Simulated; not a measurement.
# Calculated records

```cif
data_tire2
_symmetry_space_group_name_H-M 'I4/mmm'
_symmetry_Int_Tables_number 139
_cell_length_a 3.0711
_cell_length_b 3.0711
_cell_length_c 9.3231
_cell_angle_alpha 90.000
_cell_angle_beta 90.000
_cell_angle_gamma 90.000
_cell_volume 87.93
loop_
_atom_site_label
_atom_site_type_symbol
_atom_site_symmetry_multiplicity
_atom_site_Wyckoff_symbol
_atom_site_fract_x
_atom_site_fract_y
_atom_site_fract_z
_atom_site_occupancy
Ti1 Ti 2 a 0.00000 0.00000 0.00000 1
Re1 Re 4 e 0.00000 0.00000 0.33237 1
_calc_subject 'Doping TiRe2 in the C11b ordering with electrons and holes'
_calc_method 'DFT PBEsol, scalar-relativistic, plane waves, PAW; PAW set soft_1'
_calc_program 'unnamed code'
_calc_settings_of_one_run 'cutoff 420 eV, 8×8×8 k-mesh, Methfessel-Paxton occupations, smearing width 0.2 eV, 12×12×12 scattering mesh, 2×2×2 q-mesh, PAW set soft 1'
_calc_cost '11 runs, 20 min in all on 4 threads of Arm Neoverse V2, shared host (the runs of this entry)'
_calc_notes 'The structure was built from a prototype and need not be the compound’s stable phase. The program’s warnings: phonon interpolation lacks quadrupole term. The resistivity is not converged: the component that moves most changes by 33 % between the two finest meshes at 300 K. No spin–orbit coupling, which matters for Re. The structure is a hand-built model. The cell is held at the neutral lattice, and the background stands in for dopants, which would also scatter. In the run quoted no mode is imaginary at the wavevectors of the 2×2×2 mesh; wavevectors off that mesh are interpolated. Only scattering by harmonic phonons counts; impurities, grain boundaries and thermal expansion are left out. The structure was built by hand as an ordered model, and its stability against other phases was not tested.'
_calc_run 'PBEsol, q 2×2×2, k 8×8×8, scattering 12×12×12'
_calc_coupling_constant_lambda '0.302'
_calc_log_mean_phonon_energy_omega_log '21.5 meV'
_calc_states_at_the_fermi_level '0.805 states/eV/spin/cell'
_calc_resistivity_at_300_k '9.02, 9.02, 12.3 μΩ cm (xx, yy, zz)'
_calc_drude_plasma_energy '6.02, 6.02, 5.3 eV (xx, yy, zz)'
_calc_resistivity_times_mean_free_path '9.20, 9.20, 10.7 × 10⁻¹⁶ Ω m² (xx, yy, zz)'
_calc_hall_coefficient_at_300_k '22, 22, 9.3 (field along x, y, z) × 10⁻¹¹ m³/C'
_calc_change_between_its_two_finest_scattering_meshes 'λ 4 %, resistivity at 300 K 33 %'
_calc_time_of_that_run '3.3 min'
_calc_minus_0p6_electrons_a_cell_n_e_f_lambda_rho_300_k '0.614 states/eV a spin, 0.190, 6.13 μΩ cm'
_calc_minus_0p3_electrons_a_cell_n_e_f_lambda_rho_300_k '0.720 states/eV a spin, 0.249, 8.44 μΩ cm'
_calc_minus_0p15_electrons_a_cell_n_e_f_lambda_rho_300_k '0.783 states/eV a spin, 0.277, 9.10 μΩ cm'
_calc_plus_0_electrons_a_cell_n_e_f_lambda_rho_300_k '0.805 states/eV a spin, 0.302, 10.1 μΩ cm'
_calc_plus_0p15_electrons_a_cell_n_e_f_lambda_rho_300_k '0.871 states/eV a spin, 0.351, 11.5 μΩ cm'
_calc_plus_0p3_electrons_a_cell_n_e_f_lambda_rho_300_k '0.871 states/eV a spin, 0.389, 12.9 μΩ cm'
_calc_plus_0p6_electrons_a_cell_n_e_f_lambda_rho_300_k '1.03 states/eV a spin, 0.583, 17.5 μΩ cm'
```

[Logs are printed without paths, hosts, clocks, repeated set-up lines and the standing remarks that a program may print on its own settings, such as how far it seeks lower states.]

[Hosts, paths, dates, database ids (printed as entryN), source tags and the programs' standing remarks are cut or masked in the printed files.]
